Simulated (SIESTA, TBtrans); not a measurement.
# Transport through 13 atomic layers of GaP(001), P-terminated, between Pt(100) leads (relaxed at zero bias, lead layers held), part 3 of 3

Aim: how much does the transmission of 13 atomic layers of GaP(001), P-terminated, between Pt(100) leads (relaxed at zero bias, lead layers held) hang on the level of theory, and what does each level cost? The current runs along the third cell vector; the first and last atoms are layers of the leads.

SIESTA 5.4.2 and TBtrans 5.4.2; PBE, numerical atomic orbitals (DZP), PseudoDojo norm-conserving files converted to PSML; other levels are named step by step (the session's first sound run).

So far, transmission at the Fermi level: step 5 (transmission at zero bias, case PBE, DZP, periodic) 0.0126. Also open channels of the lead: step 5 4.12.

### Step 7. Transmission at zero bias, case basis SZP

This step: PBE, numerical atomic orbitals (SZP), PseudoDojo norm-conserving files converted to PSML; Hamiltonian of the periodic cell between leads' self-energies (TBtrans 5.4.2).

TBT.fdf

```
TS.Voltage 0 eV
TBT.HS DEV.TSHS
%block TBT.k
  14 0 0 0.0
  0 14 0 0.0
  0 0 1 0.0
%endblock TBT.k
%block TBT.Contour.line
  from -1.02 eV to 1.02 eV
  delta 0.04 eV
  method mid-rule
%endblock TBT.Contour.line
TBT.T.Bulk true
TBT.DOS.Gf true
TBT.T.Eig 0
TBT.Elecs.Eta 0.0001 eV
%include DEV.fdf
```

Run with:

```sh
$ OMP_NUM_THREADS=1 mpirun -n 4 tbtrans TBT.fdf > szp.tbt0.out
```

Output:

```text
[set-up: chosen lines alone; mixer, timer, moment and ruler lines and repeats of a warning are left out throughout]
                           *  WELCOME TO TBtrans  *
reinit: Reading from file TBT.fdf
reinit: System Label: DEV
tbt: Number of transport k-points = 100
tbt: Electronic temperature (reference)             =  300.0000 K
tbt: No applied bias
tbt:           >> Electrodes <<
tbt: >> Left
tbt:   Chemical shift                               =    0.000000 eV
tbt:   Electronic temperature                       =  300.000000 K
[...]
tbt:   Electronic temperature                       =  300.000000 K
tbt:   Electrode self-energy imaginary Eta          =  0.1000E-03 eV
ts:              >> TBtrans contour <<
 Left principal cell is perfect!
 Right principal cell is perfect!
Region (23): [A]-device
  [ 9 -- 31 ]
  [ 1 -- 8 ]
  [ 9 -- 14 ]
  [ 32 -- 39 ]
  [ 25 -- 31 ]
Region (4): [TRI] device region
tbt: [memory] sum of electrode and sparse: 9.771 MB
tbt: Estimated file size of DEV.TBT.nc: 9.503 MB
[...]
Currents (ensure entire Fermi function window):
Left -> Right, V [V] / I [A]:  0.00000     V /  0.00000     A
Left -> Right, V [V] / P [W]:  0.00000     V /  0.00000     W
```

Run time: 3.3 min. Hardware: 4 MPI ranks of Arm Neoverse V1, shared host; peak memory 0.22 GiB.

This step gave:

* transmission at the Fermi level: 0.01232
* open channels of the lead: 4.175
* conductance: 0.01258 G₀
* conductance per area: 6.19e12 S/m²

One spin. Table of transmission by energy, zero at the Fermi level:

energy (eV), transmission and a bar:
```
   -1.000     0.0108 ##
   -0.960     0.0102 #
   -0.880     0.0093 #
   -0.840     0.0084 #
   -0.800     0.0078 
   -0.720     0.0072 
   -0.680     0.0070 
   -0.640     0.0070 
   -0.560     0.0070 
   -0.520     0.0075 
   -0.440     0.0069 
   -0.400     0.0071 
   -0.360     0.0072 
   -0.280     0.0081 #
   -0.240     0.0094 #
   -0.200     0.0098 #
   -0.120     0.0101 #
   -0.080     0.0107 ##
   -0.040     0.0112 ##
    0.000     0.0123 ##
    0.040     0.0140 ###
    0.080     0.0160 ####
    0.120     0.0137 ###
    0.200     0.0137 ###
    0.240     0.0143 ###
    0.280     0.0191 #####
    0.320     0.0334 ###########
    0.360     0.0111 ##
    0.400     0.0100 #
    0.440     0.0095 #
    0.520     0.0096 #
    0.560     0.0100 #
    0.640     0.0123 ##
    0.680     0.0150 ###
    0.720     0.0206 ######
    0.800     0.0294 #########
    0.840     0.0371 ############
    0.880     0.0446 ###############
    0.960     0.0804 ##############################
    1.000     0.0747 ############################
```

The conductance is 0.0126 G0, 4.9 % under that of the case PBE, DZP, periodic. Per area that is a resistance of 0.162 Ω µm².

### Step 8. The ladder of levels

This step: transmission of one junction over levels of basis, functional and code, with cost (SIESTA post-processed).

The levels are set side by side. They share one geometry, unless a row names other leads, so they differ by the settings that each row names.

Times from shared hosts. Ladder, by row:

```
             level  program  T at E_F, sum over listed spins  conductance (G0)  r.m.s. of T(E) from the first row  core-minutes, all zero-bias steps
PBE, DZP, periodic  TBtrans                           0.0126           0.01323                                  0                                116
         basis SZP  TBtrans                          0.01232           0.01258                           0.003892                              46.72
```

1e-10 stands for smaller values and for energies where a level's lead has no channel. Transmission against energy, zero at the Fermi level:

```csv
energy (eV),"PBE, DZP, periodic",basis SZP
-1.000,0.0121,0.0108
-0.920,0.0111,0.00998
-0.880,0.00986,0.00930
-0.800,0.00840,0.00776
-0.720,0.00771,0.00724
-0.640,0.00754,0.00704
-0.600,0.00776,0.00723
-0.520,0.00770,0.00750
-0.440,0.00737,0.00688
-0.360,0.00774,0.00719
-0.320,0.00833,0.00777
-0.240,0.00976,0.00937
-0.160,0.0119,0.0106
-0.120,0.0109,0.0101
-0.040,0.0118,0.0112
0.000,0.0126,0.0123
0.040,0.0143,0.0140
0.120,0.0152,0.0137
0.160,0.0155,0.0141
0.240,0.0155,0.0143
0.320,0.0323,0.0334
0.360,0.0134,0.0111
0.440,0.0107,0.00952
0.520,0.0107,0.00959
0.600,0.0126,0.0106
0.640,0.0134,0.0123
0.720,0.0352,0.0206
0.800,0.0354,0.0294
0.880,0.0575,0.0446
0.920,0.0723,0.0676
1.000,0.0884,0.0747
```

### Step 9. Results

| Item | Value |
| --- | --- |
| conductance, PBE, DZP, periodic | 0.0132 G₀ |
| conductance, basis SZP | 0.0126 G₀ |
| largest force component left on a free atom in the relaxation shown, at its settings | 0.0409 eV/Å |

What this shows: The conductance is 0.0132 G0 by PBE, DZP, periodic and spans 0.0126 (basis SZP) to 0.0132 G0 (PBE, DZP, periodic) over the 2 levels of the ladder counted here; side tests aren't counted. So the choice hardly matters here. In the case PBE, DZP, periodic the junction passes 0.32 % of what the lead's channels allow. Among rungs that give a conductance the cost spans 47 to 116 core-minutes on shared hosts, where costs within about 30 % count as alike and the number of cycles enters too; among the ladder's rungs the cheapest within 10 % of the conductance by PBE, DZP, periodic is basis SZP, a match at the Fermi level that need not hold over the whole curve. The transverse mesh and the energy step were not refined, so the conductance is not shown to be converged. The barrier is strained to the lead's lattice, with one termination and registry; semilocal functionals give it too small a gap. Spin-orbit coupling is left out. Of the session's 8 records, 1 is not shown: repeated electrode runs and relaxations, cycles of the same form as earlier ones, some side tests of settings, or summaries that rest on unsound runs.

[Logs are printed without paths, hosts, clocks, repeated set-up lines and the standing remarks that a program may print on its own settings, such as how far it seeks lower states.]

[Hosts, paths, dates, database ids (printed as entryN), source tags and the programs' standing remarks are cut or masked in the printed files.]

[The hand estimate by Mott's formula is printed only where it lies within 25 % of the full integral.]
